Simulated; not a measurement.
# 1T-IrSe2 monolayer in a perpendicular field

What dipole does a perpendicular field induce in the 1T-IrSe2 monolayer? A positive field points along +c.

Main program and level: unnamed code; plane-wave DFT, PBE-D3(BJ), built-in PAW.

## (1) Set-up

The cell holds 3 atoms: 2 Se and 1 Ir. Its edges and angles: a = 3.560 Å, b = 3.560 Å, c = 36.607 Å, α = 90.0°, β = 90.0°, γ = 120.0°. Vacuum lies along c.

## (2) Relaxation

The starting cell is a guess, so the in-plane lattice and the atoms are relaxed first, with the slab cut off from its images along the normal.

File input.yaml:

```yaml
crystal:
  lattice:
    - [3.560207, 0.0, 0.0]
    - [-1.7801035, 3.0832297047, 0.0]
    - [0.0, 0.0, 36.6072024301]
  atoms:
    - { symbol: Se, position: [0.6666666667, 0.3333333333, 0.4616577853] }
    - { symbol: Ir, position: [0.0, 0.0, 0.5], spin: 1.0 }
    - { symbol: Se, position: [0.3333333333, 0.6666666667, 0.5383422147] }
  periodic: [true, true, false]
magnetization:
  spin_polarized: true
kpoints:
  mp_grid: { grid: [12, 12, 1] }
hamiltonian:
  xc: pbe
  dispersion: d3bj
scf:
  occupations: { method: fermi_dirac, width: 0.05 }
  convergence: { dr2_threshold: 1.0e-09 }
relax:
  f_tol: 0.004
  max_steps: 90
  cell: {}
output:
  write_potential: true
  write_density: true
  volumetric_format: npy
```

The run is started by

```console
dft run input.yaml --threads 2 --pin off --max-ram 3072MiB --backend cpu --events-out ev --progress --plain --runs-dir out
```

Numbers of over 12 decimals in the logs are rounded to 6 here.

What it wrote:

```text
Warning: relax.cell: scf.convergence.dr2_threshold = 1e-9 eV is looser than the 1.82899579361e-10 eV advised for a relaxation that steers and ends on the stress (1e-10 eV for each atom of the cell: 3, times the square of relax.cell.stress_2d_tol = 0.05 N/m over 12.8 Å (the atoms' height at the walk's start and 5 Å past either face), 3.904e-2 GPa, over a crystal's default 0.05). What an SCF threshold leaves in a stress goes as its square root, and in the free energy as the threshold itself, and one threshold admits the most on a small cell: [figures from the program's tests cut] Set scf.convergence.dr2_threshold to 1.82899579361e-10 eV or tighter. [rest of the remark cut]
Engine: dft, aarch64-unknown-linux-gnu
Pseudopotentials: kind: paw
Pseudopotential: Se, paw, valence charge 16, recommended cutoff 420 eV (normal), Se.paw
Pseudopotential: Ir, paw, valence charge 17, recommended cutoff 420 eV (normal), Ir.paw
Functional definition: PBE
  parameter kappa = 0.804
  parameter beta = 0.066725
  exchange = pbe_x(kappa = kappa, mu = beta*pi^2/3)
  correlation = pbe_c(beta = beta)
Crystal: 3 atoms, lattice volume = 401.835 Å³
Basis set: ecut = 420 eV, 7737 PW (Γ), exchange–correlation on 48×48×500 points (8 copies of the dense FFT grid, shifted against one another)
Bands: 30, of which v1, the nominal top of the filled ones, is band 25 counted from 1 (24 counted from 0)
Symmetry: 12 space group operations
Space group: P-3m1 (ITA 164), of the structure as read, at distance tolerance 7.4e-5 Å
Magnetic group: BNS 164.85 (UNI 1315), of the structure as read, at distance tolerance 7.4e-5 Å
k-points: 19 of 144
Non-local potential: Se, projectors of the file, l = 0: 2, l = 1: 2, l = 2: 3, l = 3: 1
Non-local potential: Ir, projectors of the file, l = 0: 3, l = 1: 2, l = 2: 2, l = 3: 1
PAW form: soft (Blöchl's): semilocal exchange-correlation on the pseudo side does not see the compensation charge
PAW one-centre angular grid: Se, 590 points (default); XC on 64 Gauss nodes
PAW one-centre angular grid: Ir, 590 points (default); XC on 64 Gauss nodes
Initial density: superposition of atomic densities (neutral atoms: chi_scale 0, normalization atom)
Starting moments: Σ|m| = 1 μB on 1 of 3 sites
Initial wavefunctions: pseudopotential atomic-orbital guess
Functional: x = pbe(κ = 0.804, μ = 0.219515), c = pbe(β = 0.066725)
iter 1 solved again at ethr=1.08e-3 eV; its pass at ethr=3.10e-3 eV (dr2=5.28e-1 eV) is discarded
SCF iter   1: F=—  HF=-22874.377933 eV  |F-HF|=—  |Δ(HF+E_count)|=         —  Δρ=9.96e-3 (↑9.96e-3 ↓7.01e-3)  dr2=5.36e-1  dr2_m=3.15e-2  M=0.978 μB ∫|m|=0.989 μB  β_m=0.30  ethr=1.08e-3  ⟨swp⟩=2.0  Hψ=9761  notcnv=0
Mixer restart at iter 1: flushing history
preconditioner: auto → LDOS  [metal: Δε(μ)=0.013 eV  Ē_g=9.487 eV  σ=0.050 eV  W_gap=0.07  n_scr=22 (ndim 8)  ℏωp=8.5 eV  f_vac=0.815  D(μ)=2.68/eV (n_scr^D=12)]
spin=Collinear: LDOS preconditioning applied to the charge; magnetization (m = ρ↑ − ρ↓) channel mixes plain (no charge-response kernel on spin).
SCF iter   2: F=—  HF=-22874.555575 eV  |F-HF|=—  |Δ(HF+E_count)|=   1.78e-1  Δρ=7.16e-3 (↑7.16e-3 ↓4.92e-3)  dr2=2.16e-1  dr2_m=2.17e-2  M=0.966 μB ∫|m|=0.980 μB  β_m=0.58  ethr=1.08e-3  ⟨swp⟩=3.6  Hψ=1996  notcnv=0  defer=6
SCF iter   3: F=—  HF=-22874.825802 eV  |F-HF|=—  |Δ(HF+E_count)|=         —  Δρ=3.51e-3 (↑3.26e-3 ↓3.51e-3)  dr2=8.04e-3  dr2_m=3.98e-2  M=0.630 μB ∫|m|=0.648 μB  β_m=0.58  ethr=4.41e-4  ⟨swp⟩=5.2  Hψ=2394  notcnv=0  defer=22
SCF iter   4: F=—  HF=-22874.837984 eV  |F-HF|=—  |Δ(HF+E_count)|=   1.22e-2  Δρ=1.98e-3 (↑1.98e-3 ↓1.57e-3)  dr2=2.48e-3  dr2_m=1.14e-2  M=0.562 μB ∫|m|=0.579 μB  β_m=0.79  ethr=1.64e-5  ⟨swp⟩=3.4  Hψ=2868  notcnv=0  defer=38
SCF iter   5: F=—  HF=-22874.839174 eV  |F-HF|=—  |Δ(HF+E_count)|=   1.19e-3  Δρ=1.04e-3 (↑6.86e-4 ↓1.04e-3)  dr2=2.73e-3  dr2_m=2.43e-3  M=0.419 μB ∫|m|=0.432 μB  β_m=0.74  ethr=5.06e-6  ⟨swp⟩=3.4  Hψ=2744  notcnv=0  defer=38
SCF iter   6: F=—  HF=-22874.838888 eV  |F-HF|=—  |Δ(HF+E_count)|=   2.86e-4  Δρ=5.33e-4 (↑4.18e-4 ↓5.33e-4)  dr2=9.27e-4  dr2_m=7.43e-4  M=0.345 μB ∫|m|=0.356 μB  β_m=0.87  ethr=5.06e-6  ⟨swp⟩=2.9  Hψ=2173  notcnv=0  defer=38
SCF iter   7: F=—  HF=-22874.839171 eV  |F-HF|=—  |Δ(HF+E_count)|=   2.83e-4  Δρ=2.53e-4 (↑2.12e-4 ↓2.53e-4)  dr2=8.95e-5  dr2_m=1.84e-4  M=0.245 μB ∫|m|=0.253 μB  β_m=0.93  ethr=1.89e-6  ⟨swp⟩=3.2  Hψ=2684  notcnv=0  defer=38
SCF iter   8: F=—  HF=-22874.839269 eV  |F-HF|=—  |Δ(HF+E_count)|=   9.81e-5  Δρ=1.74e-4 (↑1.06e-4 ↓1.74e-4)  dr2=3.37e-4  dr2_m=3.46e-5  M=0.109 μB ∫|m|=0.113 μB  β_m=0.93  ethr=1.83e-7  ⟨swp⟩=3.9  Hψ=2789  notcnv=0  defer=38
SCF iter   9: F=—  HF=-22874.839411 eV  |F-HF|=—  |Δ(HF+E_count)|=   1.41e-4  Δρ=9.83e-5 (↑3.87e-5 ↓9.83e-5)  dr2=1.28e-4  dr2_m=1.01e-5  M=0.006 μB ∫|m|=0.006 μB  β_m=0.96  ethr=1.83e-7  ⟨swp⟩=3.0  Hψ=2634  notcnv=0  defer=38
SCF iter  10: F=—  HF=-22874.839435 eV  |F-HF|=—  |Δ(HF+E_count)|=   2.41e-5  Δρ=3.63e-5 (↑1.59e-5 ↓3.63e-5)  dr2=1.02e-5  dr2_m=2.03e-6  M=-0.018 μB ∫|m|=0.018 μB  β_m=0.96  ethr=1.83e-7  ⟨swp⟩=3.5  Hψ=2276  notcnv=0  defer=38
SCF iter  11: F=—  HF=-22874.839438 eV  |F-HF|=—  |Δ(HF+E_count)|=   3.58e-6  Δρ=9.22e-6 (↑8.09e-6 ↓9.22e-6)  dr2=3.39e-7  dr2_m=2.30e-7  M=-0.011 μB ∫|m|=0.011 μB  β_m=0.88  ethr=2.07e-8  ⟨swp⟩=3.2  Hψ=2382  notcnv=0  defer=38
SCF iter  12: F=—  HF=-22874.839439 eV  |F-HF|=—  |Δ(HF+E_count)|=   9.66e-7  Δρ=2.85e-6 (↑2.00e-6 ↓2.85e-6)  dr2=2.59e-8  dr2_m=1.77e-8  M=-0.003 μB ∫|m|=0.003 μB  β_m=0.88  ethr=6.92e-10  ⟨swp⟩=4.0  Hψ=2863  notcnv=0  defer=38
SCF iter  13: F=—  HF=-22874.839439 eV  |F-HF|=—  |Δ(HF+E_count)|=   1.17e-7  Δρ=8.84e-7 (↑8.84e-7 ↓8.25e-7)  dr2=1.93e-9  dr2_m=2.46e-9  M=-0.001 μB ∫|m|=0.001 μB  β_m=0.94  ethr=5.28e-11  ⟨swp⟩=3.5  Hψ=2642  notcnv=0  defer=38
SCF iter  14: F=—  HF=-22874.839439 eV  |F-HF|=—  |Δ(HF+E_count)|=   2.19e-8  Δρ=9.62e-8 (↑9.62e-8 ↓7.12e-8)  dr2=1.27e-10  dr2_m=5.89e-12  M=0.000 μB ∫|m|=0.000 μB  β_m=0.90  ethr=3.94e-12  ⟨swp⟩=4.0  Hψ=2961  notcnv=0  defer=38
SCF iter  15: F=-22874.839439 eV  HF=-22874.839439 eV  |F-HF|=6.98e-10  |Δ(HF+E_count)|=   1.19e-9  Δρ=3.40e-8 (↑2.89e-8 ↓3.40e-8)  dr2=1.54e-11  dr2_m=1.06e-12  M=0.000 μB ∫|m|=0.000 μB  ethr=1.00e-12  ⟨swp⟩=8.1  Hψ=7424  notcnv=0
[...]
iter 1 solved again at ethr=6.38e-7 eV; its pass at ethr=3.10e-3 eV (dr2=3.12e-4 eV) is discarded
SCF iter   1: F=—  HF=-22874.867401 eV  |F-HF|=—  |Δ(HF+E_count)|=         —  Δρ=1.75e-4 (↑1.75e-4 ↓1.75e-4)  dr2=1.53e-5  dr2_m=2.36e-11  M=0.000 μB ∫|m|=0.000 μB  β_m=0.65  ethr=6.38e-7  ⟨swp⟩=6.2  Hψ=11482  notcnv=0
preconditioner: auto → LDOS  [metal: Δε(μ)=0.014 eV  Ē_g=9.098 eV  σ=0.050 eV  W_gap=0.07  n_scr=18 (ndim 8)  ℏωp=8.2 eV  f_vac=0.825  D(μ)=5.28/eV (n_scr^D=16)]
spin=Collinear: LDOS preconditioning applied to the charge; magnetization (m = ρ↑ − ρ↓) channel mixes plain (no charge-response kernel on spin).
SCF iter   2: F=—  HF=-22874.881894 eV  |F-HF|=—  |Δ(HF+E_count)|=   1.45e-2  Δρ=6.14e-5 (↑6.14e-5 ↓6.14e-5)  dr2=1.85e-6  dr2_m=1.83e-11  M=0.000 μB ∫|m|=0.000 μB  β_m=0.58  ethr=3.12e-8  ⟨swp⟩=4.2  Hψ=2672  notcnv=0
SCF iter   3: F=—  HF=-22874.885093 eV  |F-HF|=—  |Δ(HF+E_count)|=   3.20e-3  Δρ=1.56e-5 (↑1.56e-5 ↓1.56e-5)  dr2=4.20e-7  dr2_m=1.32e-11  M=0.000 μB ∫|m|=0.000 μB  β_m=0.78  ethr=3.78e-9  ⟨swp⟩=4.1  Hψ=2664  notcnv=0
SCF iter   4: F=—  HF=-22874.885503 eV  |F-HF|=—  |Δ(HF+E_count)|=   4.11e-4  Δρ=2.80e-6 (↑2.79e-6 ↓2.80e-6)  dr2=4.57e-8  dr2_m=8.10e-12  M=0.000 μB ∫|m|=0.000 μB  β_m=0.72  ethr=8.56e-10  ⟨swp⟩=3.5  Hψ=2139  notcnv=0  defer=4
SCF iter   5: F=—  HF=-22874.885521 eV  |F-HF|=—  |Δ(HF+E_count)|=   1.77e-5  Δρ=6.03e-7 (↑5.85e-7 ↓6.03e-7)  dr2=2.68e-8  dr2_m=4.88e-12  M=0.000 μB ∫|m|=0.000 μB  β_m=0.81  ethr=9.32e-11  ⟨swp⟩=4.8  Hψ=2788  notcnv=0  defer=8
SCF iter   6: F=—  HF=-22874.885522 eV  |F-HF|=—  |Δ(HF+E_count)|=   1.03e-6  Δρ=2.50e-7 (↑2.39e-7 ↓2.50e-7)  dr2=4.67e-9  dr2_m=2.14e-12  M=0.000 μB ∫|m|=0.000 μB  β_m=0.88  ethr=5.46e-11  ⟨swp⟩=2.6  Hψ=1661  notcnv=0  defer=10
iter 7 met the thresholds in force, and the SCF goes on: an eigenvalue changes by 1.35 meV, over its tolerance of 0.06 meV (output.eigenvalues, Limitations)
SCF iter   7: F=-22874.885522 eV  HF=-22874.885522 eV  |F-HF|=4.90e-9  |Δ(HF+E_count)|=   6.46e-9  Δρ=1.14e-7 (↑1.08e-7 ↓1.14e-7)  dr2=9.87e-10  dr2_m=7.57e-13  M=0.000 μB ∫|m|=0.000 μB  β_m=0.83  ethr=2.04e-12  ⟨swp⟩=17.1  Hψ=9364  notcnv=0
iter 8 met the thresholds in force, and the SCF goes on: an eigenvalue changes by 2.45 meV, over its tolerance of 0.05 meV (output.eigenvalues, Limitations)
SCF iter   8: F=-22874.885522 eV  HF=-22874.885522 eV  |F-HF|=2.85e-9  |Δ(HF+E_count)|=   2.33e-9  Δρ=4.17e-8 (↑3.91e-8 ↓4.17e-8)  dr2=6.95e-11  dr2_m=3.73e-13  M=0.000 μB ∫|m|=0.000 μB  β_m=1.00  ethr=2.01e-12  ⟨swp⟩=7.7  Hψ=6674  notcnv=0
Mixer restart at iter 8: flushing history
iter 9 met the thresholds in force, and the SCF goes on: an eigenvalue changes by 0.07 meV, over its tolerance of 0.05 meV (output.eigenvalues, Limitations)
SCF iter   9: F=-22874.885522 eV  HF=-22874.885522 eV  |F-HF|=1.60e-10  |Δ(HF+E_count)|=   2.87e-9  Δρ=3.93e-8 (↑3.93e-8 ↓3.36e-8)  dr2=1.16e-10  dr2_m=1.95e-13  M=0.000 μB ∫|m|=0.000 μB  β_m=1.00  ethr=1.00e-12  ⟨swp⟩=8.3  Hψ=6577  notcnv=0  κ⁻¹=1.0e0(r=1)
SCF iter  10: F=-22874.885522 eV  HF=-22874.885522 eV  |F-HF|=7.28e-11  |Δ(HF+E_count)|=  3.64e-11  Δρ=2.44e-8 (↑2.24e-8 ↓2.44e-8)  dr2=2.51e-11  dr2_m=1.52e-13  M=0.000 μB ∫|m|=0.000 μB  ethr=1.00e-12  ⟨swp⟩=6.8  Hψ=6312  notcnv=0
the starting moments were not kept: the SCF closed with an absolute magnetisation of 4.7e-6 μB, where they sum to 1 μB in size (1 site). That is at most 0.1 of that sum. Measured as dr2_m measures the in/out step, that magnetisation stands 2.4e-12 eV from none, at or under the dr2_threshold of 1.0e-9 eV: it is no larger than a step whose dr2_m would equal this threshold.
SCF 6 converged in 10 iterations: F = -22874.885522 eV  dr2 = 2.51e-11
relax step   6: F+E_penalty+E_count = -22874.88552197 eV  Δ(F+E_penalty+E_count) = -5.211e-4 eV  max|allowed force component| = 9.049e-4 eV/Å  Δτ_max = 0.0000 Å  P = -0.008 N/m  Ω = 425.759 Å³  fix = [c, alpha, beta]  reactions: c -0.000 N/m  stress off target by 7.87e-3 N/m on what of the cell is left free  SCF on the basis re-selected at this cell (its energy is not comparable with the rows above)  (10 SCF iters)
basis re-selected at this cell: Δ(F+E_penalty+E_count) = -5.211e-4 eV, ΔP = -0.004 N/m vs the last step (what re-selecting the basis moved, of the pressure what is left beyond the Pulay correction that the steps carried, after the strain that the cell walked since its last selection, with what the two solves' SCF thresholds leave and, on support functions, any second-order correction that the steps lacked; it is no measure of the basis error at this ecutwfc). The dense FFT grid was sized anew with the basis: this SCF ran on 25×25×250 points, the steps before it on 24×24×250, so part of this shift can come from that change (see relax.cell in the input reference). [rest of the remark cut]
SCF converged after 10 iterations
an eigenvalue changed by more than its tolerance at an iteration that met the thresholds in force, so the SCF went on 3 times, its first undamped step at iteration 8: the last check found none over its tolerance
Magnetization: 0.0000 μB (24.5000 up, 24.5000 down)
Absolute magnetization: 0.0000 μB (∫|ρ↑−ρ↓|, with the PAW one-centre terms)
Spin contamination: 0.0000 ħ² per cell (⟨S²⟩ above its minimum at these occupations)
Per-site moments (μB) at R_I (Å): [(8.783536954557581e-7, 1.029879), (1.5745856866851862e-6, 1.029879), (8.783536954818624e-7, 1.029879)]
Free energy (F): -22874.885522 eV
Harris-Foulkes:  -22874.885522 eV  (|F-HF|=7.28e-11)
Internal energy: -22874.844473 eV  (E = F + TS)
E sigma→0 (E₀):  -22874.864997 eV
Entropy (-TS):   -0.041049 eV (-13.683 meV/atom)
Fermi energy:    -5.302781 eV
--- Per-component energies (eV) ---
  E_band       = -1790.192205
  E_kinetic    = 859.600426
  E_local      = -152001.894787  (includes V_loc(G=0)·N_el)
  E_nonlocal   = -1115.709070
  E_hartree    = 75380.126595
  E_xc         = -475.268612
  E_vxc        = -494.931284  (∫ρ·V_xc dr)
  E_paw        = -13048.056588  (= ΣΔE_a)
  E_vpaw       = 202.491047  (= ΣTr[D̂ρ^β])
  E_aug_tail   = -0.001091  (compensation charges beyond the density's cutoff)
  E_ewald      = 67527.230209
  E_disp       = -0.871554  (pairwise vdW)
  E_smearing   = -0.041049  (= −TS)
  E_closure    = 0.000000  (closes the sum)
  Σ components = -22874.885522   (vs F -22874.885522, Δ=0.00e0)
--- Forces (eV/Å), atoms counted from 1 ---
  atom   1  Se     0.00000000     0.00000000    -0.00090487
  atom   2  Ir    -0.00000000    -0.00000000     0.00000000
  atom   3  Se    -0.00000000    -0.00000000     0.00090487
  max |Σ_I F_I| component: 1.16e-18 eV/Å
--- 2D stress c σ (N/m, compression-positive) ---
       -0.007868      -0.000000       0.000000
       -0.000000      -0.007868       0.000000
        0.000000       0.000000      -0.000000
  P = ½ c Tr σ = -0.0079 N/m
--- Band table (eV; the first three rows and the last of 38) ---
  k-point 0 ↑: bands = [... 21 lower, -6.3060, -6.0152, -5.4999, -5.4999, -1.8229, -1.8229, -0.9471, -0.4127, ... 1 higher]
  k-point 1 ↑: bands = [... 21 lower, -6.4309, -6.1517, -5.4068, -5.2619, -2.3762, -1.9557, -0.7221, -0.2958, ... 1 higher]
  k-point 2 ↑: bands = [... 21 lower, -6.8132, -5.8666, -5.2908, -5.1216, -3.1977, -2.1984, -0.2357, 0.0132, ... 1 higher]
  k-point 18 ↓: bands = [... 21 lower, -7.8986, -7.0074, -5.6093, -5.6093, -3.0143, -3.0143, 0.9539, 2.6894, ... 1 higher]
  the weakly bound empty levels are not read free of the cell's end (no_gap_told)
--- Relaxed structure (5 steps of the walk, 5 accepted, 1 SCFs on fresh bases) ---
  F+E_penalty+E_count = -22874.88552197 eV   max|allowed force component| = 9.049e-4 eV/Å   (the final SCF, on the basis selected at the relaxed cell)
  cell:  # Å, volume = 425.7592 Å³
    - [3.664658, 0.0, 0]
    - [-1.832329, 3.173687, 0]
    - [0, 0, 36.6072024301]
  atoms:
    - { symbol: Se, position: [0.666667, 0.333333, 0.463793] }
    - { symbol: Ir, position: [0, 0, 0.5] }
    - { symbol: Se, position: [0.333333, 0.666667, 0.536207] }
```

Run time: 2.1 min. Hardware: 2 threads of Arm Neoverse V1, shared host; peak memory 0.9 GiB.

Step by step:

```
step  energy less that of the first step (eV)  largest force component (eV/Å)  volume (Å³)
   1                                   0.0000                          0.0916       401.83
   2                                  -0.0413                          0.0132       418.20
   3                                  -0.0448                          0.0828       426.69
   4                                  -0.0453                          0.0450       426.27
   5                                  -0.0456                          0.0010       425.76
  6*                                  -0.0461                          0.0009       425.76
```

Relaxation steps marked * repeat the geometry before them on a plane-wave basis chosen anew for their cell, so energy and pressure can jump there.

Forces are held to the 12 operations that the run works with; a distortion that breaks them can't arise in this run.

```
cell as run  before  after  change
      a (Å)   3.560  3.665  +2.9 %
      b (Å)   3.560  3.665  +2.9 %
```

The atoms that moved most (Å, along periodic axes as changes of fractional coordinates times the final cell, across vacuum about the mean position):

```
atom     dx     dy      dz  length
 Se3  0.000  0.000  -0.078   0.078
 Se1  0.000  0.000   0.078   0.078
```

Final coordinates:

```cif
data_structure
_symmetry_space_group_name_H-M 'P 1'
_symmetry_Int_Tables_number 1
_cell_length_a 3.6647
_cell_length_b 3.6647
_cell_length_c 36.6072
_cell_angle_alpha 90.000
_cell_angle_beta 90.000
_cell_angle_gamma 120.000
_cell_volume 425.76
loop_
_atom_site_label
_atom_site_type_symbol
_atom_site_fract_x
_atom_site_fract_y
_atom_site_fract_z
_atom_site_occupancy
Se1 Se 0.66667 0.33333 0.46379 1
Ir2 Ir 0.00000 0.00000 0.50000 1
Se3 Se 0.33333 0.66667 0.53621 1
```

This step gave:

```
energy at zero smearing : -22874.8650 eV
```

The lattice constant a goes from 3.560 to 3.665 Å.

(Part 1 of 2 ends here.)

[Logs are printed without paths, hosts, clocks, repeated set-up lines and the standing remarks that a program may print on its own settings, such as how far it seeks lower states.]

[Hosts, paths, dates, database ids (printed as entryN), source tags and the programs' standing remarks are cut or masked in the printed files.]

[Maps of the electrostatic potential energy from the program leave out the sawtooth potential of an applied field or a dipole correction, so their vacuum need not be flat; planar profiles and work functions include it.]
